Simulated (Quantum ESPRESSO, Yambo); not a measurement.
# SnS2 (2H monolayer): G0W0 with and without spin-orbit coupling, part 2 of 2

Aim: spinor G0W0 for SnS2 (2H monolayer) beside the scalar-relativistic result.

Quantum ESPRESSO 7.5 and Yambo 5.3.0; PBE and many-body steps on it, plane waves. Known limits of the many-body steps: not at the basis limit; no spin-orbit coupling in some runs.

So far. Step 4 (Scalar-relativistic): The gap on the mesh goes from 0.84 eV to 2.38 eV, a correction of +1.54 eV. Step 5 (Empty states on the mesh, 9×9×1 mesh, 144 bands): On this mesh the gap is 0.814 eV.

## 6. Conversion and set-up

This step: Yambo 5.3.0; conversion and set-up on PBE with spin-orbit coupling, plane waves, norm-conserving pseudopotentials.

Run with:

```bash
(cd o/x.save; p2y > p2y.log; mv SAVE ../..); yambo > setup.log
```

The log of the run:

```text
 Yambo, version 5.3.0

 [02] CORE Variables Setup
 =========================

  [02.01] Unit cells
  ==================

  Cell kind             :  HCP
  Atoms in the cell     :  Sn  S
  number of Sn atoms    :  1
  number of S  atoms    :  2

  List of atomic masses
  Mass of Sn    :  118.7100
  Mass of S     :  32.06000

  List of atomic coordinates    : [cc]
  Sn1       : -0.26843E-10   3.9467       14.173      order 1
  S1       :   3.41798   1.97337  17.22989  order 2
  S2       :   3.41798   1.97337  11.11601  order 3

[...]
K/Q-points units:
 rlu = crystal or reduced units; cc = cartesian coordinates; iku = interal k-units

 Q [ 1]         [rlu]:  0.000000  0.000000  0.000000
 Q [ 2]         [rlu]: -0.11910E-16  0.11111       0.0000
 Q [ 3]         [rlu]: -0.23819E-16  0.22222       0.0000
[...]
Q [ 8]         [rlu]:  0.111111  0.333333  0.000000
 Q [ 9]         [rlu]:  0.111111  0.444444  0.000000
 Q [10]         [rlu]:  0.222222  0.222222  0.000000
 Q [11]         [rlu]:  0.222222  0.333333  0.000000
 Q [12]         [rlu]:  0.333333  0.333333  0.000000

  [03.01] X indexes
  =================

   [03.01.01] Sigma indexes
   ========================

 [06] Game Over & Game summary
```

## 7. With spin-orbit coupling

This step: G0W0 on PBE with spin-orbit coupling, plane waves, norm-conserving pseudopotentials.

The input, gw3.in:

```
HF_and_locXC
gw0
dyson
ppa
em1d
rim_cut
rim_w
RandQpts= 3000000
RandGvec= 100 RL
CUTGeo= "slab z"
RandGvecW= 9 RL
EXXRLvcs= 84 Ry
VXCRLvcs= 336 Ry
Chimod= "HARTREE"
% BndsRnXp
 1 | 144 |
%
NGsBlkXp= 5.5 Ry
% LongDrXp
 1 | 1 | 0 |
%
% GbndRnge
 1 | 144 |
%
DysSolver= "n"
ExtendOut
PPAPntXp= 27.21138 eV
% QPkrange
 1 | 1 | 31 | 38 |
 5 | 5 | 31 | 38 |
%
```

Run with:

```bash
OMP_NUM_THREADS=1 mpirun -n 4 yambo -F gw3.in -J gw3 -C gw3 > gw3.log
```

The log of the run:

```text
 Yambo, version 5.3.0

 [02] CORE Variables Setup
 =========================

  [... cell, symmetries and grids as in the set-up ...]

  [02.05] Energies & Occupations
  ==============================

  [X] === General ===
  [X] Electronic Temperature                        :  0.000000  0.000000 [eV K]
  [X] Bosonic    Temperature                        :  0.000000  0.000000 [eV K]
  [X] Finite Temperature mode                       : no
  [X] El. density                                   :  0.20001E+24 [cm-3]
  [X] Fermi Level                                   : -0.700983 [eV]

  [X] === Gaps and Widths ===
  [X] Conduction Band Min                           :  0.813634 [eV]
  [X] Valence Band Max                              :  0.000000 [eV]
  [X] Filled Bands                                  :   34
  [X] Empty Bands                                   :   35  144
  [X] Direct Gap                                    :  1.067186 [eV]
  [X] Direct Gap localized at k                     :  1
  [X] Indirect Gap                                  :  0.813634 [eV]
  [X] Indirect Gap between kpts                     :   1   5
  [X] Last valence band width                       :  0.599021 [eV]
  [X] 1st conduction band width                     :  1.210011 [eV]

 [03] Transferred momenta grid and indexing
 ==========================================

 IBZ Q-points                                      :  12
 BZ  Q-points                                      :   81

 K/Q-points units:
 rlu = crystal or reduced units; cc = cartesian coordinates; iku = interal k-units

 Q [ 1]         [rlu]:  0.000000  0.000000  0.000000
 Q [ 2]         [rlu]: -0.11910E-16  0.11111       0.0000
 Q [ 3]         [rlu]: -0.23819E-16  0.22222       0.0000
[...]
< -Wc [Q = 1] > 0.202460E-1 0.219275E-4 * < -Wc [Q = 2] > 0.004833 0.004736
   < -Wc [Q = 3] > 0.001112 0.001098 * < -Wc [Q = 4] > 0.413286E-3 0.409507E-3
   < -Wc [Q = 5] > 0.195015E-3 0.193715E-3 * < -Wc [Q = 6] > 0.001553 0.001533
   < -Wc [Q = 7] > 0.571601E-3 0.566639E-3 * < -Wc [Q = 8] > 0.260156E-3 0.258627E-3
   < -Wc [Q = 9] > 0.136751E-3 0.136136E-3 * < -Wc [Q = 10] > 0.291882E-3 0.290408E-3
   < -Wc [Q = 11] > 0.159942E-3 0.159399E-3 * < -Wc [Q = 12] > 0.998767E-4 0.996433E-4

  Comparison between head Wc = W - v averages: < Wc > [au] RIM-W/RIM

   < -Wc [G = 1,G`=0] > 0.202460E-1 0.219275E-4 * < -Wc [G = 2,G`=0] >-0.886663E-3  0.00000
   < -Wc [G = 3,G`=0] >-0.886663E-3  0.00000 * < -Wc [G = 4,G`=0] >-0.128183E-4  0.00000
   < -Wc [G = 5,G`=0] >-0.128183E-4  0.00000 * < -Wc [G = 6,G`=0] > 0.817019E-4  0.00000
   < -Wc [G = 7,G`=0] > 0.817019E-4  0.00000 * < -Wc [G = 8,G`=0] >-0.956680E-5  0.00000
   < -Wc [G = 9,G`=0] >-0.956680E-5  0.00000

 [10] G0W0 (W PPA)
 =================

 [  GW  ] Bands range     :    1  144
 [GW/PPA] G damping       :  0.100000 [eV]

 QP @ state[ 1 ] K range:  1  1
 QP @ state[ 1 ] b range:   31   38
 QP @ state[ 2 ] K range:   5   5
 QP @ state[ 2 ] b range:   31   38

  Sc/G bands                                       :    1  144
  Sc/G damping                                     :  0.100000 ev
  Sc bands terminator                              : no
  Sx RL components                                 :  14891

  QP @ state[ 1 ] K range                          :  1  1
  QP @ state[ 1 ] b range                          :   31   38
  QP @ state[ 2 ] K range                          :   5   5
  QP @ state[ 2 ] b range                          :   31   38
  GF energies kind                                 : Perdew, Burke & Ernzerhof(X)+Perdew, Burke & Ernzerhof(C)
  GF WF`s kind                                     : Perdew, Burke & Ernzerhof(X)+Perdew, Burke & Ernzerhof(C)
  Xs energies kind                                 : Perdew, Burke & Ernzerhof(X)+Perdew, Burke & Ernzerhof(C)
  Xs WF`s kind                                     : Perdew, Burke & Ernzerhof(X)+Perdew, Burke & Ernzerhof(C)

 [14] Game Over & Game summary
```

This step gave:

* G0W0 gap on the points computed: 2.352 eV
* starting gap on the mesh: 0.8136 eV
* k of the valence top: 0, 0, 0
* k of the conduction bottom: 0, 0.4444, 0
* least direct G0W0 gap on the computed points: 2.516 eV
* Z at the valence top: 0.7522
* Z at the conduction bottom: 0.7769

Against G0W0 in Yambo (9×9×1 mesh, 72 bands, screening to 74.8 eV, Godby-Needs plasmon pole), the gap moves by −0.031 eV.

## 8. The runs together

```
                     run   mesh  bands  screening cutoff (eV)  DFT gap (eV)  gap on the mesh (eV)  direct (eV)
     scalar-relativistic  9×9×1     72                   74.8         0.842                 2.383        2.547
with spin-orbit coupling  9×9×1    144                   74.8         0.814                 2.352        2.516
```

## 9. Outcome

```json
{
 "scalar-relativistic": "2.383 eV",
 "with spin-orbit coupling": "2.352 eV",
 "known limits": "not at the basis limit; no spin-orbit coupling in some runs"
}
```

With spin-orbit coupling: −0.031 eV against scalar-relativistic, −0.029 eV of it in the start. Bands and cutoff are finite, so the gap is not at the basis limit. The miss can reach some tenths of an eV and take either sign; the mesh is an error of its own. In the G0W0 runs levels were corrected at 2 k points alone, so a gap called «on the mesh» is the least over those, and an edge elsewhere would be missed. A denser mesh or path gives a starting gap of 0.77 eV: the GW mesh misses a band edge, so its gaps are not the fundamental one.

[Paths, hosts, dates, memory and timing lines, banners, echoed tables and standing remarks are left out of the program output.]

[Logs are printed without paths, hosts, clocks, repeated set-up lines and the standing remarks that a program may print on its own settings, such as how far it seeks lower states.]

[Runs of the session that timed out or met a known fault of the program may be left out.]

[Hosts, paths, dates, database ids (printed as entryN), source tags and the programs' standing remarks are cut or masked in the printed files.]
